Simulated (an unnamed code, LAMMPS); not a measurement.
# Aqueous Cd2+ and Cl-, 2.5 mol of salt per kg of water at 300 K (141 atoms): cost and accuracy of settings, part 2 of 4

Aim: see how far forces, energy, pressure and gap of aqueous Cd2+ and Cl-, 2.5 mol of salt per kg of water at 300 K (141 atoms) move when the settings change, and what each change costs. A setting counts as converged where the r.m.s. difference of forces stays under 1 % of the r.m.s. force.

unnamed code; Kohn-Sham DFT, PBE+D3(BJ), PAW (set soft_2), plane waves.

The cell: 45 O, 90 H, 2 Cd and 4 Cl. The network of contacts between molecules at the start is that of the classical potential that made the cell. The density was typed from a rule of thumb and may lie off the real one at this temperature. Only the Γ point is sampled in the main run, in a cell whose shortest periodic width is 11 Å.

So far. Step 4 (Functional revPBE+D3(BJ)): Forces differ from the reference by 57 meV/Å r.m.s., 9.4 % of their size; the pressure by +0.29 GPa and the gap by +0.25 eV.

## 5. Support functions high

With localised support functions most steps grow linearly with size, though the diagonalisation grows faster unless the density matrix is cut; this run measures error and cost at this size. Besides, the program derives a nominal cutoff of 631 eV for this run, against the reference's 420.

This step: Kohn-Sham DFT, PBE+D3(BJ), PAW (set soft_2), localised support functions (high) (unnamed code).

input.yaml reads:

```yaml
crystal:
  lattice:
    - [11.23103, 0.0, 0.0]
    - [0.0, 11.23103, 0.0]
    - [0.0, 0.0, 11.23103]
  atoms:
    [... the 141 atom lines of step 3 ...]
kpoints:
  mp_grid: { grid: [1, 1, 1] }
hamiltonian:
  xc: pbe
  dispersion: d3bj
scf:
  occupations: { method: fermi_dirac, width: 0.025 }
  eigensolver: { kind: { support_functions: { accuracy: high } } }
  max_iter: 150
output:
  forces: true
  stress: true
  populations: true
  dos:
    method: { smearing: { sigma: 0.08 } }
    de: 0.1
    projected: { site_lists: { Cd: [Cd], Cl: [Cl], H: [H], O: [O] } }
  eigenvalues: true
```

Started as:

```
> dft run input.yaml --threads 8 --pin off --max-ram 15872MiB --backend cpu --events-out ev --progress --plain --runs-dir out
```

Numbers of over 12 decimals in the logs are rounded to 6 here.

Output:

```text
Warning: scf.eigensolver.kind.support_functions: disabling space-group detection — the functions' gradient is summed over unrotated k-points, so no spatial operation reduces the k-mesh or symmetrises the density; time reversal is kept, so that k and −k are solved as one point where they differ and the mesh holds both, and exact exchange and, on two spinor components, a DFT+U term hold to it where the run has them: [...]
Warning: basis.ecutwfc = 631 eV, auto-derived: no grid that the accuracy of the support functions lays serves the files at the lower one that their records recommend; a deck with other species or settings can derive another value
settings of this run that can trade accuracy for cost: scf.eigensolver.kind.support_functions [...]
[...]
Crystal: 141 atoms, lattice volume = 1416.638 Å³
Basis set: ecut = 631 eV, 50883 PW (Γ), exchange–correlation on 216×216×216 points (8 copies of the dense FFT grid, shifted against one another)
Bands: 257, of which v1, the nominal top of the filled ones, is band 214 counted from 1 (213 counted from 0)
Symmetry: 1 space group operations
k-points: 1
[...]
SCF iter   1: F=—  HF=-47826.043543 eV  |F-HF|=—  |Δ(HF+E_count)|=         —  Δρ=1.01e-1  dr2=1.26e2  ethr=1.00e-1
[...]
SCF iter  17: F=—  HF=-47819.825092 eV  |F-HF|=—  |Δ(HF+E_count)|=   2.97e-4  Δρ=1.16e-6  dr2=1.49e-8  ethr=1.21e-11  κ⁻¹=1.0e0(r=1)
SCF iter  18: F=-47819.825305 eV  HF=-47819.825305 eV  |F-HF|=5.97e-10  |Δ(HF+E_count)|=   2.13e-4  Δρ=5.83e-7  dr2=6.46e-9  ethr=3.49e-12
SCF 1 converged in 18 iterations: F = -47819.828088 eV  dr2 = 6.46e-9
[...]
output.dos: on the support functions the solved levels are converged up to 5.843 eV from the Fermi level, so that the curves end at 5.353 eV, below the run's highest bands: a larger scf.n_extra_bands or scf.max_iter (beside forces or a stress its default or more) can extend them
SCF converged after 18 iterations
Stability not checked: this state was not tested for a lower state beside it, because the mixer in use, unlike msr1, does not test its closes by its own steps (another_mixer; see scf.mixing.algorithm and scf.lower_state_search)
Free energy (F): -47819.828088 eV
[...]
Internal energy: -47819.828088 eV  (E = F + TS)
E sigma→0 (E₀):  -47819.828088 eV
Fermi energy:    0.797785 eV
[...]
Σ components = -47819.828088   (vs F -47819.828088, Δ=0.00e0)
--- Forces (eV/Å), atoms counted from 1 ---
  atom   1  O     -0.07943031     0.48797747    -0.14045888
  atom   2  H     -0.33741324    -0.96936616     0.89097915
  atom   3  H      0.41414201     0.43872357    -0.70236932
  atom   4  O      0.47245289     0.62509935     0.23347812
[...]
atom 141  Cl    -1.02417275     0.43483613     0.14529373
  max |Σ_I F_I| component: 7.32e-4 eV/Å
--- Stress (GPa, compression-positive) ---
       -0.751314       0.589365       0.347897
        0.589365      -0.535489      -0.130247
        0.347896      -0.130248      -0.483888
  P = ⅓ Tr σ = -0.5902 GPa (-5.902 kbar)
--- Band table (eV) ---
[...]
--- Löwdin populations: 141 sites ---
  site symbol       q [e]
     0      O      6.6612
     1      H      0.6093
     2      H      0.6077
[...]
140     Cl      7.5763
  spilling = 0.009763 (of n_electrons = 428.000000)
[...]
```

Run time: 3.5 min. Hardware: 8 threads of Intel Xeon Platinum 8375C at 2.90GHz (Ice Lake), shared host; peak memory 8.5 GiB; 26 min of CPU time.

The program notes that the band table was not solved further than the SCF left it and it switched symmetry off.

Keys that differ from the reference: support_functions.accuracy = "high" and scf.max_iter = 150.

Forces differ from the reference by 12 meV/Å r.m.s., 2.0 % of their size, over a tolerance of 1 %; the energy by -5.8 meV/atom and the pressure by -0.080 GPa. It took 3.5 min and 18 cycles; the reference's time can't be set against it, since the two runs asked for unlike analyses.

## 6. RPW86 exchange with PBE correlation+rVV10

The model changes to rPW86 exchange with PBE correlation+rVV10: the semilocal functional is swapped along with the treatment of dispersion, so the differences belong to both.

This step: Kohn-Sham DFT, rPW86 exchange with PBE correlation+rVV10, PAW (set soft_2), plane waves (unnamed code).

input.yaml, the sections that differ from step 5:

```yaml
hamiltonian:
  xc: { exchange: rpw86, correlation: pbe }
  dispersion: rvv10
scf:
  occupations: { method: fermi_dirac, width: 0.025 }
output:
  forces: true
  stress: true
  populations: true
  dos:
    method: { smearing: { sigma: 0.1 } }
    de: 0.1
    projected: { site_lists: { Cd: [Cd], Cl: [Cl], H: [H], O: [O] } }
  eigenvalues: true
# crystal, kpoints: as in step 5
```

Output:

```text
[...]
Crystal: 141 atoms, lattice volume = 1416.638 Å³
Basis set: ecut = 420 eV, 27633 PW (Γ), exchange–correlation on 180×180×180 points (8 copies of the dense FFT grid, shifted against one another)
Bands: 355, of which v1, the nominal top of the filled ones, is band 214 counted from 1 (213 counted from 0)
Symmetry: 1 space group operations
[...]
k-points: 1
[... 5 lines on functional and potentials left out ...]
rVV10 density: all electrons in the spheres
[...]
SCF iter   1: F=—  HF=-48186.180994 eV  |F-HF|=—  |Δ(HF+E_count)|=         —  Δρ=6.74e-3  dr2=3.78e-1  ethr=1.77e-3  ⟨swp⟩=6.0  Hψ=1617  notcnv=0  defer=53
[...]
SCF iter   8: F=—  HF=-48186.089659 eV  |F-HF|=—  |Δ(HF+E_count)|=   2.11e-6  Δρ=3.78e-6  dr2=2.34e-7  ethr=6.27e-10  ⟨swp⟩=2.0  Hψ=432  notcnv=0  defer=134
SCF iter   9: F=-48186.089659 eV  HF=-48186.089659 eV  |F-HF|=2.94e-8  |Δ(HF+E_count)|=   3.70e-7  Δρ=2.66e-6  dr2=7.95e-8  ethr=2.34e-11  ⟨swp⟩=13.0  Hψ=2340  notcnv=0
SCF 1 converged in 9 iterations: F = -48186.089659 eV  dr2 = 7.95e-8
[...]
SCF converged after 9 iterations
Free energy (F): -48186.089659 eV
[...]
Internal energy: -48186.089659 eV  (E = F + TS)
E sigma→0 (E₀):  -48186.089659 eV
Fermi energy:    0.525532 eV
[...]
Σ components = -48186.089659   (vs F -48186.089659, Δ=0.00e0)
--- Forces (eV/Å), atoms counted from 1 ---
  atom   1  O     -0.02983241     0.39289436    -0.13993124
  atom   2  H     -0.30923976    -0.85028249     0.78007523
  atom   3  H      0.31531974     0.43348780    -0.62346065
  atom   4  O      0.38876344     0.65150890     0.23795369
[...]
atom 141  Cl    -1.09684708     0.48085948     0.15494963
  max |Σ_I F_I| component: 4.58e-5 eV/Å
--- Stress (GPa, compression-positive) ---
       -0.325299       0.574852       0.409016
        0.574852      -0.035479      -0.140051
        0.409016      -0.140051      -0.062845
  P = ⅓ Tr σ = -0.1412 GPa (-1.412 kbar)
--- Band table (eV) ---
[...]
--- Löwdin populations: 141 sites ---
  site symbol       q [e]
     0      O      6.6549
     1      H      0.6143
     2      H      0.6113
[...]
140     Cl      7.5656
  spilling = 0.009719 (of n_electrons = 428.000000)
```

It took 15 s on 8 threads; peak memory 2.4 GiB.

Keys that differ from the reference: hamiltonian.dispersion = "rvv10", hamiltonian.xc removed, hamiltonian.xc.correlation = "pbe" and hamiltonian.xc.exchange = "rpw86".

Forces differ from the reference by 51 meV/Å r.m.s., 8.4 % of their size; the pressure by +0.37 GPa and the gap by -0.33 eV. It took 15 s and 9 cycles; the reference's time can't be set against it, since the two runs asked for unlike analyses.

## 7. K-mesh 2×2×2

A denser mesh tests the sampling of the Brillouin zone.

This step: Kohn-Sham DFT, PBE+D3(BJ), PAW (set soft_2), plane waves (unnamed code).

input.yaml, the sections that differ from step 6:

```yaml
kpoints:
  mp_grid: { grid: [2, 2, 2] }
hamiltonian:
  xc: pbe
  dispersion: d3bj
output:
  forces: true
  stress: true
  populations: intrinsic
  dos:
    method: { smearing: { sigma: 0.1 } }
    de: 0.1
    projected: { site_lists: { Cd: [Cd], Cl: [Cl], H: [H], O: [O] } }
  eigenvalues: true
# crystal, scf: as in step 6
```

Output:

```text
[...]
Crystal: 141 atoms, lattice volume = 1416.638 Å³
Basis set: ecut = 420 eV, 27633 PW (Γ), exchange–correlation on 160×160×160 points (8 copies of the dense FFT grid, shifted against one another)
Bands: 355, of which v1, the nominal top of the filled ones, is band 214 counted from 1 (213 counted from 0)
Symmetry: 1 space group operations
[...]
k-points: 8
[...]
SCF iter   1: F=—  HF=-47819.155545 eV  |F-HF|=—  |Δ(HF+E_count)|=         —  Δρ=2.98e-3  dr2=1.78e-1  ethr=1.77e-3  ⟨swp⟩=6.0  Hψ=12971  notcnv=0  defer=420
[...]
SCF iter   8: F=—  HF=-47819.041409 eV  |F-HF|=—  |Δ(HF+E_count)|=   6.12e-7  Δρ=3.48e-6  dr2=1.50e-7  ethr=2.47e-10  ⟨swp⟩=2.0  Hψ=3467  notcnv=0  defer=1077
SCF iter   9: F=-47819.041409 eV  HF=-47819.041409 eV  |F-HF|=3.25e-9  |Δ(HF+E_count)|=   4.74e-8  Δρ=1.31e-6  dr2=2.02e-8  ethr=2.34e-11  ⟨swp⟩=14.2  Hψ=18358  notcnv=0
SCF 1 converged in 9 iterations: F = -47819.041409 eV  dr2 = 2.02e-8
[...]
SCF converged after 9 iterations
Free energy (F): -47819.041409 eV
[...]
Internal energy: -47819.041409 eV  (E = F + TS)
E sigma→0 (E₀):  -47819.041409 eV
Fermi energy:    0.821309 eV
[...]
Σ components = -47819.041409   (vs F -47819.041409, Δ=0.00e0)
--- Forces (eV/Å), atoms counted from 1 ---
  atom   1  O     -0.06261966     0.46955754    -0.13817638
  atom   2  H     -0.33468082    -0.95068137     0.87507194
  atom   3  H      0.39315760     0.43998700    -0.68886056
  atom   4  O      0.45335383     0.64009472     0.24171176
[...]
atom 141  Cl    -1.01945531     0.43873487     0.14682407
  max |Σ_I F_I| component: 1.55e-5 eV/Å
--- Stress (GPa, compression-positive) ---
       -0.675723       0.587534       0.355288
        0.587533      -0.458011      -0.130660
        0.355288      -0.130660      -0.414424
  P = ⅓ Tr σ = -0.5161 GPa (-5.161 kbar)
--- Band table (eV; the first three rows and the last of 8) ---
[...]
--- intrinsic populations: 141 sites ---
  site symbol       q [e]
     0      O      6.7305
     1      H      0.6172
     2      H      0.6157
[...]
140     Cl      7.6072
  spilling = -0.000000 (of n_electrons = 428.000000)
```

Elapsed: 62 s, on 8 threads; peak memory 13 GiB.

The program notes that it cut back its work space to fit the memory limit.

Forces differ from the reference by 1.3 meV/Å r.m.s., 0.22 % of their size, well within a tolerance of 1 %; the energy by -0.22 meV/atom. It took 62 s and 9 cycles; the reference's time can't be set against it, since the two runs asked for unlike analyses.

## 8. Cutoff 300 eV

The basis is cut, and this run measures the price in accuracy. It goes from 420 to 300 eV.

input.yaml: that of step 7 with these lines changed.

```diff
@@ -8,3 +8,3 @@
 kpoints:
-  mp_grid: { grid: [2, 2, 2] }
+  mp_grid: { grid: [1, 1, 1] }
 hamiltonian:
@@ -17,3 +17,3 @@
   stress: true
-  populations: intrinsic
+  populations: true
   dos:
@@ -23 +23,3 @@
   eigenvalues: true
+basis:
+  ecutwfc: "300 eV"
```

Output:

```text
Warning: basis.ecutwfc = 300 eV is below the records' recommended 420 eV, and the density's cutoff is lower with it unless basis.ecutrho_ratio is high enough to keep the records' density cutoff: compare with a run at a higher cutoff
[...]
Crystal: 141 atoms, lattice volume = 1416.638 Å³
Basis set: ecut = 300 eV, 16831 PW (Γ), exchange–correlation on 128×128×128 points (8 copies of the dense FFT grid, shifted against one another)
Bands: 355, of which v1, the nominal top of the filled ones, is band 214 counted from 1 (213 counted from 0)
Symmetry: 1 space group operations
[...]
k-points: 1
[...]
SCF iter   1: F=—  HF=-47795.671038 eV  |F-HF|=—  |Δ(HF+E_count)|=         —  Δρ=1.51e-2  dr2=8.30e-1  ethr=1.77e-3  ⟨swp⟩=6.0  Hψ=1606  notcnv=0  defer=52
[...]
SCF iter  10: F=-47795.615833 eV  HF=-47795.615833 eV  |F-HF|=1.11e-9  |Δ(HF+E_count)|=   3.08e-8  Δρ=7.56e-7  dr2=8.34e-9  ethr=2.34e-11  ⟨swp⟩=4.0  Hψ=843  notcnv=0
SCF 1 converged in 10 iterations: F = -47795.615833 eV  dr2 = 8.34e-9
[...]
SCF converged after 10 iterations
Free energy (F): -47795.615833 eV
[...]
Internal energy: -47795.615833 eV  (E = F + TS)
E sigma→0 (E₀):  -47795.615833 eV
Fermi energy:    0.773794 eV
[...]
--- Forces (eV/Å), atoms counted from 1 ---
  atom   1  O     -0.07055589     0.48319805    -0.12352934
  atom   2  H     -0.33681555    -0.96287490     0.88745936
  atom   3  H      0.42189590     0.43877998    -0.70438738
  atom   4  O      0.45469510     0.57535164     0.22048915
  atom   5  H     -0.86433498    -0.51427524    -0.53807648
  atom   6  H      0.55006234     0.20508612     0.64414819
  atom   7  O     -0.97143829    -1.00678725     0.27748999
  atom   8  H     -0.71791161     0.47626541    -0.33141958
  atom   9  H      0.34275693    -0.40645956     0.06625250
  atom  10  O     -0.63343411     0.74758638     1.66092009
  atom  11  H      0.92353239    -0.83702263    -0.10221330
  atom  12  H     -0.37514736     0.32784465     0.07412189
  atom  13  O     -0.93115845    -2.57860902    -0.72720440
  atom  14  H     -0.11272396     0.46091280    -0.31392213
[...]
atom 140  Cl    -0.24489831     0.24238986    -0.30918490
  atom 141  Cl    -1.02352989     0.44097992     0.14028969
  max |Σ_I F_I| component: 3.05e-5 eV/Å
--- Stress (GPa, compression-positive) ---
       -0.828194       0.566917       0.302180
        0.566917      -0.593081      -0.114839
        0.302180      -0.114839      -0.541601
  P = ⅓ Tr σ = -0.6543 GPa (-6.543 kbar)
--- Band table (eV) ---
[...]
--- Löwdin populations: 141 sites ---
  site symbol       q [e]
     0      O      6.6744
     1      H      0.6049
     2      H      0.6030
[...]
140     Cl      7.5749
  spilling = 0.009364 (of n_electrons = 428.000000)
```

Elapsed: 5.6 s, on 8 threads; peak memory 1.3 GiB.

The program notes that the cutoff lies under the one recommended for these potentials.

Forces differ from the reference by 18 meV/Å r.m.s., 2.9 % of their size, over a tolerance of 1 %; the energy by +166 meV/atom, the pressure by -0.14 GPa and the gap by -0.021 eV. The setting is coarser than the default on purpose.

## 9. Functional RPBE+D3(BJ)

This functional strengthens the gradient correction of exchange, which tends to weaken binding against PBE. Besides, the parameters of the dispersion term change with the functional.

This step: Kohn-Sham DFT, RPBE+D3(BJ), PAW (set soft_2), plane waves (unnamed code).

input.yaml, the sections that differ from step 8:

```yaml
hamiltonian:
  xc: rpbe
  dispersion: d3bj
output:
  forces: true
  stress: true
  populations: intrinsic
  dos:
    method: { smearing: { sigma: 0.15 } }
    de: 0.1
    projected: { site_lists: { Cd: [Cd], Cl: [Cl], H: [H], O: [O] } }
  eigenvalues: true
# crystal, kpoints, scf: as in step 8
# basis: removed
```

Output:

```text
[...]
Crystal: 141 atoms, lattice volume = 1416.638 Å³
Basis set: ecut = 420 eV, 27633 PW (Γ), exchange–correlation on 160×160×160 points (8 copies of the dense FFT grid, shifted against one another)
Bands: 355, of which v1, the nominal top of the filled ones, is band 214 counted from 1 (213 counted from 0)
Symmetry: 1 space group operations
[...]
k-points: 1
[...]
SCF iter   1: F=—  HF=-47949.339628 eV  |F-HF|=—  |Δ(HF+E_count)|=         —  Δρ=4.76e-3  dr2=2.81e-1  ethr=1.77e-3  ⟨swp⟩=6.0  Hψ=1631  notcnv=0  defer=53
[...]
SCF iter   8: F=—  HF=-47949.156775 eV  |F-HF|=—  |Δ(HF+E_count)|=   3.08e-7  Δρ=3.34e-6  dr2=1.43e-7  ethr=3.01e-10  ⟨swp⟩=2.0  Hψ=427  notcnv=0  defer=134
SCF iter   9: F=-47949.156775 eV  HF=-47949.156775 eV  |F-HF|=1.62e-8  |Δ(HF+E_count)|=   3.06e-8  Δρ=1.67e-6  dr2=3.02e-8  ethr=2.34e-11  ⟨swp⟩=13.0  Hψ=2409  notcnv=0
SCF 1 converged in 9 iterations: F = -47949.156775 eV  dr2 = 3.02e-8
[...]
SCF converged after 9 iterations
Free energy (F): -47949.156775 eV
[...]
Internal energy: -47949.156775 eV  (E = F + TS)
E sigma→0 (E₀):  -47949.156775 eV
Fermi energy:    1.021057 eV
[...]
Σ components = -47949.156775   (vs F -47949.156775, Δ=0.00e0)
--- Forces (eV/Å), atoms counted from 1 ---
  atom   1  O     -0.14004311     0.55415399    -0.15793970
  atom   2  H     -0.37134425    -0.99713664     0.95478543
  atom   3  H      0.49962630     0.45094118    -0.75818157
  atom   4  O      0.52033723     0.61310782     0.15623501
[...]
atom 141  Cl    -0.89715256     0.41883683     0.11723875
  max |Σ_I F_I| component: 4.81e-5 eV/Å
--- Stress (GPa, compression-positive) ---
       -0.565847       0.609595       0.375590
        0.609595      -0.271255      -0.136711
        0.375590      -0.136711      -0.240326
  P = ⅓ Tr σ = -0.3591 GPa (-3.591 kbar)
--- Band table (eV) ---
[...]
--- intrinsic populations: 141 sites ---
  site symbol       q [e]
     0      O      6.7305
     1      H      0.6171
     2      H      0.6158
[...]
140     Cl      7.6178
  spilling = 0.000000 (of n_electrons = 428.000000)
```

Wall time 7.5 s (8 threads); peak memory 1.9 GiB.

Forces differ from the reference by 66 meV/Å r.m.s., 11 % of their size; the pressure by +0.15 GPa and the gap by +0.21 eV.

(Continued in part 3 of 4.)

[Logs are printed without paths, hosts, clocks, repeated set-up lines and the standing remarks that a program may print on its own settings, such as how far it seeks lower states.]

[Hosts, paths, dates, database ids (printed as entryN), source tags and the programs' standing remarks are cut or masked in the printed files.]
